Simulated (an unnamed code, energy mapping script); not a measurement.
# Spin model of EuO in the rock-salt structure from collinear orders

Aim: the exchange couplings of EuO in the rock-salt structure from the energies of a few collinear orders, and the ordering temperature that they give.

Program: the unnamed code. Level of theory: PBE with U = 18 eV on Eu f, ortho-atomic projectors; plane waves, U on orthogonalised atomic orbitals unless named otherwise, collinear spin, no spin–orbit coupling. Results are calculated unless marked as measured.

## Step 1: Starting point

It takes space group Fm-3m (No. 225, cubic). The conventional cell has a = 5.180 Å, b = 5.180 Å, c = 5.180 Å, α = 90.00°, β = 90.00°, γ = 90.00°. Nearest to Eu lie 6 O at 2.59 Å. Nearest to O lie 6 Eu at 2.59 Å. rocksalt prototype, lattice guessed from radii. Farther neighbours and most contacts between anions are not listed.

This cell was built for the study (rocksalt prototype, lattice guessed from radii), not taken from an experiment; the compound need not form in this structure.

The cell was relaxed beforehand in the unnamed code under PBE with U = 6 eV on Eu f, ortho-atomic projectors, from parallel moments.

A Hubbard U penalises fractional filling of the shell. It raises the cost of virtual hops to the neighbours, so couplings that rest on such hops usually weaken.

## Step 2: Order 1: parallel, cell A of 4 atoms

The parallel order is the zero of energy for this cell and mesh.

File input.yaml:

```yaml
crystal:
  lattice:
    - [0.0, -2.58989784, -2.58989784]
    - [0.0, 2.58989784, -2.58989784]
    - [5.17979568, 0.0, 0.0]
  atoms:
    - { symbol: Eu, position: [0.5, 0.5, 0.5], spin: 7.0 }
    - { symbol: Eu, position: [0.0, 0.0, 0.0], spin: 7.0 }
    - { symbol: O, position: [0.5, 0.5, 0.0] }
    - { symbol: O, position: [0.0, 0.0, 0.5] }
magnetization:
  spin_polarized: true
kpoints:
  mp_grid: { grid: [7, 7, 5] }
hamiltonian:
  xc: pbe
  hubbard:
    sites: [{ species: Eu, l: f, u_eff: 18.0 }]
    projectors: ortho-atomic
scf:
  occupations: { method: fermi_dirac, width: 0.05 }
  max_iter: 100
output:
  eigenvalues: true
```

Command:

```sh
$ dft run input.yaml --threads 4 --pin off --max-ram 8192MiB --backend cpu --events-out ev --progress --plain --runs-dir out
```

Numbers of over 12 decimals in the logs are rounded to 6 here.

What it wrote:

```text
Engine: dft, aarch64-unknown-linux-gnu
Pseudopotentials: kind: paw
Pseudopotential: Eu, paw, valence charge 17, recommended cutoff 420 eV (normal), Eu.paw
Pseudopotential: O, paw, valence charge 6, recommended cutoff 420 eV (normal), O.paw
Functional definition: PBE
  parameter kappa = 0.804
  parameter beta = 0.066725
  exchange = pbe_x(kappa = kappa, mu = beta*pi^2/3)
  correlation = pbe_c(beta = beta)
Crystal: 4 atoms, lattice volume = 69.488 Å³
Basis set: ecut = 420 eV, 1337 PW (Γ)
Bands: 39, of which v1, the nominal top of the filled ones, is band 23 counted from 1 (22 counted from 0)
Symmetry: 32 space group operations
Space group: Fm-3m (ITA 225), of the structure as read, at distance tolerance 4.1e-5 Å
Magnetic group: BNS 225.116 (UNI 1618), of the structure as read, at distance tolerance 4.1e-5 Å
k-points: 30 of 245
Non-local potential: Eu, projectors of the file, l = 0: 3, l = 1: 2, l = 2: 2, l = 3: 3
Non-local potential: O, projectors of the file, l = 0: 2, l = 1: 2, l = 2: 1
PAW form: soft (Blöchl's): semilocal exchange-correlation on the pseudo side does not see the compensation charge
PAW one-centre angular grid: Eu, 590 points (default); XC on 64 Gauss nodes
PAW one-centre angular grid: O, 110 points (default); XC on 64 Gauss nodes
Initial density: superposition of atomic densities (chi_scale 0.1, normalization cell)
Initial wavefunctions: pseudopotential atomic-orbital guess
Functional: x = pbe(κ = 0.804, μ = 0.219515), c = pbe(β = 0.066725)
SCF iter   1: F=—  HF=-18669.909832 eV  |F-HF|=—  |Δ(HF+E_count)|=         —  Δρ=1.06e-1 (↑1.06e-1 ↓7.17e-2)  dr2=1.59e1  dr2_m=1.53e0  M=14.000 μB ∫|m|=14.143 μB  β_m=0.30  ethr=3.10e-3  ⟨swp⟩=5.7  Hψ=9412  notcnv=0  defer=83
preconditioner: auto → Resta (q_TF=auto, 2.547 Å⁻¹)  ε∞=3.1  [insulator: Δε(μ)=4.706 eV  Ē_g=19.869 eV  σ=0.050 eV  W_gap=1.00  n_scr=20 (ndim 8)  ℏωp=28.9 eV  f_vac=0.000  D(μ)=0.00/eV (n_scr^D=0)  ε∞_Penn≈3.1]
spin=Collinear: Resta preconditioning applied to the charge; magnetization (m = ρ↑ − ρ↓) channel mixes plain (no charge-response kernel on spin).
SCF iter   2: F=—  HF=-18669.412367 eV  |F-HF|=—  |Δ(HF+E_count)|=   4.97e-1  Δρ=5.48e-2 (↑5.48e-2 ↓3.19e-2)  dr2=2.89e0  dr2_m=5.89e-1  M=14.000 μB ∫|m|=14.225 μB  β_m=0.40  ethr=3.10e-3  ⟨swp⟩=4.1  Hψ=6160  notcnv=0
SCF iter   3: F=—  HF=-18671.716157 eV  |F-HF|=—  |Δ(HF+E_count)|=    2.30e0  Δρ=2.21e-2 (↑2.21e-2 ↓1.46e-2)  dr2=4.39e-1  dr2_m=9.74e-2  M=14.000 μB ∫|m|=14.270 μB  β_m=0.64  ethr=3.10e-3  ⟨swp⟩=4.5  Hψ=6192  notcnv=0  defer=5
SCF iter   4: F=—  HF=-18672.507504 eV  |F-HF|=—  |Δ(HF+E_count)|=   7.91e-1  Δρ=7.28e-3 (↑7.28e-3 ↓4.52e-3)  dr2=6.61e-2  dr2_m=2.86e-3  M=14.000 μB ∫|m|=14.327 μB  β_m=0.56  ethr=9.53e-4  ⟨swp⟩=3.8  Hψ=5811  notcnv=0  defer=1
SCF iter   5: F=—  HF=-18672.508038 eV  |F-HF|=—  |Δ(HF+E_count)|=   5.33e-4  Δρ=2.10e-3 (↑2.10e-3 ↓2.10e-3)  dr2=1.07e-2  dr2_m=6.42e-4  M=14.000 μB ∫|m|=14.330 μB  β_m=0.78  ethr=1.44e-4  ⟨swp⟩=5.0  Hψ=5770  notcnv=0  defer=4
SCF iter   6: F=—  HF=-18672.522150 eV  |F-HF|=—  |Δ(HF+E_count)|=   1.41e-2  Δρ=1.16e-3 (↑1.16e-3 ↓7.51e-4)  dr2=2.54e-3  dr2_m=3.86e-5  M=14.000 μB ∫|m|=14.353 μB  β_m=0.77  ethr=2.33e-5  ⟨swp⟩=3.4  Hψ=5597  notcnv=0
SCF iter   7: F=—  HF=-18672.522700 eV  |F-HF|=—  |Δ(HF+E_count)|=   5.49e-4  Δρ=3.48e-4 (↑3.48e-4 ↓1.43e-4)  dr2=1.39e-4  dr2_m=1.00e-5  M=14.000 μB ∫|m|=14.355 μB  β_m=0.89  ethr=5.51e-6  ⟨swp⟩=2.5  Hψ=3533  notcnv=0  defer=1
SCF iter   8: F=—  HF=-18672.522708 eV  |F-HF|=—  |Δ(HF+E_count)|=   8.74e-6  Δρ=8.83e-5 (↑8.83e-5 ↓3.30e-5)  dr2=5.19e-6  dr2_m=1.30e-6  M=14.000 μB ∫|m|=14.356 μB  β_m=0.83  ethr=3.03e-7  ⟨swp⟩=2.2  Hψ=3863  notcnv=0
SCF iter   9: F=—  HF=-18660.561444 eV  |F-HF|=—  |Δ(HF+E_count)|=         —  Δρ=1.49e-1 (↑1.49e-1 ↓1.34e-2)  dr2=1.18e1  dr2_m=3.86e0  M=12.484 μB ∫|m|=12.586 μB  β_m=0.83  ethr=1.13e-8  ⟨swp⟩=2.1  Hψ=3455  notcnv=0
Mixer restart at iter 9: flushing history
[...]
Initial density: handed on by an earlier stage of this run
iter 1 solved again at ethr=1.16e-8 eV; its pass at ethr=2.17e-6 eV (dr2=5.34e-6 eV) is discarded
SCF iter   1: F=—  HF=-18672.522714 eV  |F-HF|=—  |Δ(HF+E_count)|=         —  Δρ=6.37e-5 (↑6.37e-5 ↓2.97e-5)  dr2=2.89e-6  dr2_m=7.19e-7  M=14.000 μB ∫|m|=14.356 μB  ethr=1.16e-8  ⟨swp⟩=3.8  Hψ=19973  notcnv=0  defer=1
iteration 1: the SCF starts in the orbital order of the open f shells that the search before it chose, by its bands or by converging an SCF in each of two, with that order's moments; the next order that was found lies 3880 meV higher
preconditioner: auto → Resta (q_TF=auto, 2.547 Å⁻¹)  ε∞=3.4  [insulator: Δε(μ)=1.977 eV  Ē_g=18.726 eV  σ=0.050 eV  W_gap=1.00  n_scr=20 (ndim 8)  ℏωp=28.9 eV  f_vac=0.008  D(μ)=0.00/eV (n_scr^D=0)  ε∞_Penn≈3.4]
spin=Collinear: Resta preconditioning applied to the charge; magnetization (m = ρ↑ − ρ↓) channel mixes plain (no charge-response kernel on spin).
SCF iter   2: F=—  HF=-18672.522722 eV  |F-HF|=—  |Δ(HF+E_count)|=   7.95e-6  Δρ=9.85e-5 (↑9.85e-5 ↓3.66e-5)  dr2=8.37e-6  dr2_m=9.60e-7  M=14.000 μB ∫|m|=14.356 μB  β_m=0.30  ethr=6.27e-9  ⟨swp⟩=3.4  Hψ=5390  notcnv=0
SCF iter   3: F=—  HF=-18672.522718 eV  |F-HF|=—  |Δ(HF+E_count)|=   3.87e-6  Δρ=3.82e-5 (↑3.82e-5 ↓8.95e-6)  dr2=1.17e-6  dr2_m=1.51e-7  M=14.000 μB ∫|m|=14.357 μB  β_m=0.38  ethr=6.27e-9  ⟨swp⟩=2.0  Hψ=3728  notcnv=0
iter 4 met the thresholds in force, and the SCF goes on: an eigenvalue changes by 0.09 meV, over its tolerance of 0.07 meV (output.eigenvalues, Limitations)
SCF iter   4: F=-18672.522717 eV  HF=-18672.522717 eV  |F-HF|=2.37e-8  |Δ(HF+E_count)|=   5.51e-7  Δρ=5.37e-6 (↑5.37e-6 ↓3.43e-6)  dr2=3.36e-8  dr2_m=4.73e-9  M=14.000 μB ∫|m|=14.357 μB  β_m=0.50  ethr=2.17e-10  ⟨swp⟩=5.7  Hψ=10830  notcnv=0
iter 5 met the thresholds in force, and the SCF goes on: an eigenvalue changes by 0.063 meV, over its tolerance of 0.062 meV (output.eigenvalues, Limitations)
SCF iter   5: F=-18672.522717 eV  HF=-18672.522717 eV  |F-HF|=2.44e-9  |Δ(HF+E_count)|=   1.24e-8  Δρ=2.61e-6 (↑1.58e-6 ↓2.61e-6)  dr2=5.72e-9  dr2_m=1.29e-9  M=14.000 μB ∫|m|=14.357 μB  β_m=1.00  ethr=7.31e-11  ⟨swp⟩=1.6  Hψ=6513  notcnv=0
Mixer restart at iter 5: flushing history
SCF iter   6: F=-18672.522717 eV  HF=-18672.522717 eV  |F-HF|=2.03e-8  |Δ(HF+E_count)|=   6.22e-9  Δρ=3.63e-6 (↑3.63e-6 ↓2.09e-6)  dr2=2.24e-8  dr2_m=4.59e-10  M=14.000 μB ∫|m|=14.357 μB  ethr=1.24e-11  ⟨swp⟩=2.2  Hψ=7774  notcnv=0
SCF 1 converged in 6 iterations: F = -18672.522717 eV  dr2 = 2.24e-8
  greatest PAW one-centre occupation: 1.000 electrons in one spin orbital (limit 2), on the Eu atom at site 1 (counted from 0), in its partial waves of l = 0
SCF converged after 22 iterations (16 of them in the search for the orbital order of the open f shells)
an eigenvalue changed by more than its tolerance at an iteration that met the thresholds in force, so the SCF went on 2 times, its first undamped step at iteration 5 of the SCF that gives the result: the last check found none over its tolerance
Magnetization: 14.0000 μB (30.0000 up, 16.0000 down)
Absolute magnetization: 14.3566 μB (∫|ρ↑−ρ↓|, with the PAW one-centre terms)
Spin contamination: 0.0216 ħ² per cell (⟨S²⟩ above its minimum at these occupations)
Per-site moments (μB) at R_I (Å): [(6.827021, 1.068332859), (6.827021, 1.068332859), (-0.079066, 1.068332859), (-0.079066, 1.068332859)]
Free energy (F): -18672.522717 eV
Harris-Foulkes:  -18672.522717 eV  (|F-HF|=2.03e-8)
Internal energy: -18672.522717 eV  (E = F + TS)
E sigma→0 (E₀):  -18672.522717 eV
Fermi energy:    11.882538 eV
--- Per-component energies (eV) ---
  E_band       = 24.440462
  E_kinetic    = 1049.122431
  E_local      = -4004.462496  (includes V_loc(G=0)·N_el)
  E_nonlocal   = 1067.941652
  E_hartree    = 1580.401724
  E_xc         = -502.171584
  E_vxc        = -594.407128  (∫ρ·V_xc dr)
  E_hubbard    = 0.491109  (on-site DFT+U / exact-exchange correction)
  E_vhub       = -124.844935  (the Hubbard potential's part of the band-sum identity)
  E_paw        = -13103.479720  (= ΣΔE_a)
  E_vpaw       = -529.715341  (= ΣTr[D̂ρ^β])
  E_aug_tail   = 0.004706  (compensation charges beyond the density's cutoff)
  E_ewald      = -4760.370539
  E_smearing   = -0.000000  (= −TS)
  E_closure    = -0.000000  (closes the sum)
  Σ components = -18672.522717   (vs F -18672.522717, Δ=0.00e0)
--- Band table (eV; the first three rows and the last of 60) ---
  k-point 0 ↑: bands = [... 19 lower, 6.1469, 6.1954, 6.2717, 6.2717, 6.2717, 9.8517, 10.5966, 10.5966, ... 12 higher]
  k-point 1 ↑: bands = [... 19 lower, 6.1376, 6.1555, 6.2469, 6.2483, 6.2483, 9.4974, 10.1725, 10.5684, ... 12 higher]
  k-point 2 ↑: bands = [... 19 lower, 6.1415, 6.1415, 6.1848, 6.1919, 6.1919, 9.0300, 9.2568, 10.5384, ... 12 higher]
  k-point 29 ↓: bands = [... 19 lower, 17.4710, 19.2093, 19.2904, 21.4903, 21.5936, 21.9807, 22.0584, 23.1712, ... 12 higher]
Occupation matrices written to <dir>
```

Run time: 54 s. Hardware: 4 threads of Arm Neoverse N1, shared host; peak memory 0.48 GiB; 3.1 min of CPU time.

In the SCF lines HF is the Harris–Foulkes energy and dr2 the Hartree energy of the density residual, in eV; the loop may stop once dr2 is under the threshold and the program's other checks hold. Hψ counts applications of the Hamiltonian.

The run ends ferromagnetic.

## Step 3: Order 2: compensated +−, cell A of 4 atoms

This order reverses 8 of the 12 neighbours at 3.66 Å, 0 of the 6 neighbours at 5.18 Å and 16 of the 24 neighbours at 6.34 Å, counted for an average magnetic atom.

Edit input.yaml of step 2 so:

```diff
@@ -7,3 +7,3 @@
     - { symbol: Eu, position: [0.5, 0.5, 0.5], spin: 7.0 }
-    - { symbol: Eu, position: [0.0, 0.0, 0.0], spin: 7.0 }
+    - { symbol: Eu, position: [0.0, 0.0, 0.0], spin: -7.0 }
     - { symbol: O, position: [0.5, 0.5, 0.0] }
```

What it wrote:

```text
[...]
Crystal: 4 atoms, lattice volume = 69.488 Å³
Basis set: ecut = 420 eV, 1337 PW (Γ)
Bands: 39, of which v1, the nominal top of the filled ones, is band 23 counted from 1 (22 counted from 0)
Symmetry: 16 space group operations
[...]
k-points: 30 of 245
[...]
Starting magnetic order: antiferromagnet; a translation exchanges its spin sublattices: spin-degenerate at every k-point
[...]
SCF iter   1: F=—  HF=-18670.000569 eV  |F-HF|=—  |Δ(HF+E_count)|=         —  Δρ=9.00e-2 (↑8.96e-2 ↓9.00e-2)  dr2=1.57e1  dr2_m=1.48e0  M=-0.000 μB ∫|m|=14.015 μB  β_m=0.30  ethr=3.10e-3  ⟨swp⟩=5.2  Hψ=9584  notcnv=0  defer=229
[...]
SCF iter   6: F=-18672.508151 eV  HF=-18672.508151 eV  |F-HF|=4.18e-9  |Δ(HF+E_count)|=   4.50e-8  Δρ=1.68e-6 (↑1.43e-6 ↓1.68e-6)  dr2=9.43e-9  dr2_m=1.84e-10  M=0.000 μB ∫|m|=14.131 μB  ethr=2.17e-10  ⟨swp⟩=7.4  Hψ=9791  notcnv=0
SCF 1 converged in 6 iterations: F = -18672.508151 eV  dr2 = 9.43e-9
[...]
SCF converged after 14 iterations (8 of them in the search for the orbital order of the open f shells)
Magnetization: 0.0000 μB (23.0000 up, 23.0000 down)
Absolute magnetization: 14.1325 μB (∫|ρ↑−ρ↓|, with the PAW one-centre terms)
[...]
Per-site moments (μB) at R_I (Å): [(6.819239, 1.068332859), (-6.819237, 1.068332859), (0.026900, 1.068332859), (-0.026899, 1.068332859)]
Free energy (F): -18672.508151 eV
[...]
Internal energy: -18672.508151 eV  (E = F + TS)
E sigma→0 (E₀):  -18672.508151 eV
Fermi energy:    11.948793 eV
[...]
--- Band table (eV; the first three rows and the last of 60) ---
  k-point 0 ↑: bands = [... 19 lower, 10.3346, 10.5801, 10.6780, 10.6780, 13.1615, 13.9380, 16.1209, 16.1209, ... 12 higher]
  k-point 1 ↑: bands = [... 19 lower, 10.2787, 10.2787, 10.6279, 10.6279, 13.3483, 14.5017, 15.8012, 16.5683, ... 12 higher]
  k-point 2 ↑: bands = [... 19 lower, 10.1876, 10.1876, 10.5600, 10.5600, 13.8292, 14.9989, 15.4398, 16.5788, ... 12 higher]
  k-point 29 ↓: bands = [... 19 lower, 9.7268, 9.8602, 9.9005, 10.0233, 15.2371, 15.3555, 17.1505, 17.1788, ... 12 higher]
Occupation matrices written to <dir>
```

The job ended after 19 s (4 threads; peak memory 0.47 GiB).

The run ends antiferromagnetic, 7.28 meV a magnetic atom above the parallel order of its cell.

## Step 4: Run 3 (parallel; cell B, 4 atoms)

The parallel order again, as the reference for this cell.

This run holds the same structure in another cell (c 5.180 → 6.344 Å, α 90.0 → 73.2°, β 90.0 → 73.2°, γ 90.0 → 60.0°).

input.yaml, the sections that differ from step 3:

```yaml
crystal:
  lattice:
    - [0.0, -2.58989784, -2.58989784]
    - [-2.58989784, 0.0, -2.58989784]
    - [2.58989784, 2.58989784, -5.17979568]
  atoms:
    - { symbol: Eu, position: [0.5, 0.5, 0.5], spin: 7.0 }
    - { symbol: Eu, position: [0.0, 0.0, 0.0], spin: 7.0 }
    - { symbol: O, position: [0.75, 0.75, 0.75] }
    - { symbol: O, position: [0.25, 0.25, 0.25] }
kpoints:
  mp_grid: { grid: [8, 8, 8] }
# magnetization, hamiltonian, scf, output: as in step 3
```

What it wrote:

```text
[...]
Crystal: 4 atoms, lattice volume = 69.488 Å³
Basis set: ecut = 420 eV, 1345 PW (Γ)
Bands: 39, of which v1, the nominal top of the filled ones, is band 23 counted from 1 (22 counted from 0)
Symmetry: 24 space group operations
[...]
k-points: 65 of 512
[...]
k-point 0 ↑: bands = [... 19 lower, 6.2719, 6.2719, 6.2719, 6.2811, 6.2888, 7.9176, 9.0321, 9.0321, ... 12 higher]
  k-point 1 ↑: bands = [... 19 lower, 6.2385, 6.2607, 6.2607, 6.2719, 6.2808, 8.0361, 9.0980, 9.0980, ... 12 higher]
  k-point 2 ↑: bands = [... 19 lower, 6.1400, 6.2312, 6.2312, 6.2730, 6.2799, 8.3468, 9.2837, 9.2837, ... 12 higher]
  k-point 64 ↓: bands = [... 19 lower, 18.4520, 19.2835, 19.9598, 20.1469, 20.9573, 21.8273, 22.4679, 23.2411, ... 12 higher]
Occupation matrices written to <dir>
[key lines of the parts left out:]
SCF converged after 21 iterations (16 of them in the search for the orbital order of the open f shells)
Magnetization: 14.0000 μB (30.0000 up, 16.0000 down)
Free energy (F): -18672.523120 eV
Fermi energy:    11.867592 eV
```

The job ended after 98 s (4 threads; peak memory 0.64 GiB).

The run ends ferromagnetic. For each magnetic atom its energy differs from the parallel run of the first cell by -0.20 meV, an error that one common reference would have brought in.

## Step 5: Compensated +− start in cell B (4 atoms)

This order reverses 6 of the 12 neighbours at 3.66 Å, 6 of the 6 neighbours at 5.18 Å and 12 of the 24 neighbours at 6.34 Å, counted for an average magnetic atom.

Edit input.yaml of step 4 so:

```diff
@@ -7,3 +7,3 @@
     - { symbol: Eu, position: [0.5, 0.5, 0.5], spin: 7.0 }
-    - { symbol: Eu, position: [0.0, 0.0, 0.0], spin: 7.0 }
+    - { symbol: Eu, position: [0.0, 0.0, 0.0], spin: -7.0 }
     - { symbol: O, position: [0.75, 0.75, 0.75] }
```

What it wrote:

```text
[...]
Crystal: 4 atoms, lattice volume = 69.488 Å³
Basis set: ecut = 420 eV, 1345 PW (Γ)
Bands: 39, of which v1, the nominal top of the filled ones, is band 23 counted from 1 (22 counted from 0)
Symmetry: 12 space group operations
[...]
k-points: 65 of 512
[...]
k-point 1 ↑: bands = [... 19 lower, 9.0933, 10.4352, 10.5160, 10.5160, 14.1550, 15.9214, 16.1712, 16.1712, ... 12 higher]
  k-point 2 ↑: bands = [... 19 lower, 9.2303, 10.0899, 10.3350, 10.3350, 14.6960, 15.8362, 16.3896, 16.3896, ... 12 higher]
  k-point 64 ↓: bands = [... 19 lower, 9.4513, 9.4985, 9.7954, 9.9084, 14.8023, 16.3884, 16.8233, 18.1884, ... 12 higher]
Occupation matrices written to <dir>
[key lines of the parts left out:]
SCF converged after 13 iterations (8 of them in the search for the orbital order of the open f shells)
Magnetization: 0.0000 μB (23.0000 up, 23.0000 down)
Free energy (F): -18672.512875 eV
Fermi energy:    11.904628 eV
```

Wall time 34 s (4 threads); peak memory 0.62 GiB.

The run ends antiferromagnetic, 5.12 meV a magnetic atom above the parallel order of its cell.

## Step 6: Run 5 (parallel; cell C, 6 atoms)

A new cell needs its own zero of energy.

input.yaml, the sections that differ from step 5:

```yaml
crystal:
  lattice:
    - [0.0, 2.58989784, 2.58989784]
    - [0.0, 2.58989784, -2.58989784]
    - [-7.76969352, -2.58989784, 0.0]
  atoms:
    - { symbol: Eu, position: [0.0, 0.0, 0.0], spin: 7.0 }
    - { symbol: Eu, position: [0.333333333, 0.333333333, 0.666666667], spin: 7.0 }
    - { symbol: Eu, position: [0.666666667, 0.666666667, 0.333333333], spin: 7.0 }
    - { symbol: O, position: [0.833333333, 0.833333333, 0.666666667] }
    - { symbol: O, position: [0.166666667, 0.166666667, 0.333333333] }
    - { symbol: O, position: [0.5, 0.5, 0.0] }
kpoints:
  mp_grid: { grid: [7, 7, 7] }
# magnetization, hamiltonian, scf, output: as in step 5
```

What it wrote:

```text
[...]
Crystal: 6 atoms, lattice volume = 104.232 Å³
Basis set: ecut = 420 eV, 2005 PW (Γ)
Bands: 57, of which v1, the nominal top of the filled ones, is band 35 counted from 1 (34 counted from 0)
Symmetry: 48 space group operations
[...]
k-points: 40 of 343
[...]
k-point 0 ↑: bands = [... 31 lower, 6.1351, 6.1351, 6.2719, 6.2719, 6.2719, 9.1355, 9.1355, 10.5425, ... 18 higher]
  k-point 1 ↑: bands = [... 31 lower, 6.1467, 6.1467, 6.2658, 6.2661, 6.2661, 9.0110, 9.3853, 10.5399, ... 18 higher]
  k-point 2 ↑: bands = [... 31 lower, 6.1693, 6.1748, 6.2493, 6.2506, 6.2506, 9.0710, 9.6546, 10.2226, ... 18 higher]
  k-point 39 ↓: bands = [... 31 lower, 19.1853, 20.8911, 21.0259, 21.4779, 21.4779, 21.7243, 21.7243, 21.8905, ... 18 higher]
Occupation matrices written to <dir>
[key lines of the parts left out:]
SCF converged after 21 iterations (16 of them in the search for the orbital order of the open f shells)
Magnetization: 21.0000 μB (45.0000 up, 24.0000 down)
Free energy (F): -28008.784361 eV
Fermi energy:    11.883985 eV
```

Run time: 3.5 min. Hardware: 4 threads; peak memory 0.78 GiB.

The run ends ferromagnetic. For each magnetic atom its energy differs from the parallel run of the first cell by -0.10 meV, an error that one common reference would have brought in.

(Continued in part 2 of 2.)

[Logs and program files are shortened in this print: banners, set-up blocks, solver, clock and traceback lines can be left out without a mark of their own.]

[Logs are printed without paths, hosts, clocks, repeated set-up lines and the standing remarks that a program may print on its own settings, such as how far it seeks lower states.]

[Hosts, paths, dates, database ids (printed as entryN), source tags and the programs' standing remarks are cut or masked in the printed files.]

[Where a cell is said to come from a database of computed structures, the database is the Materials Project.]
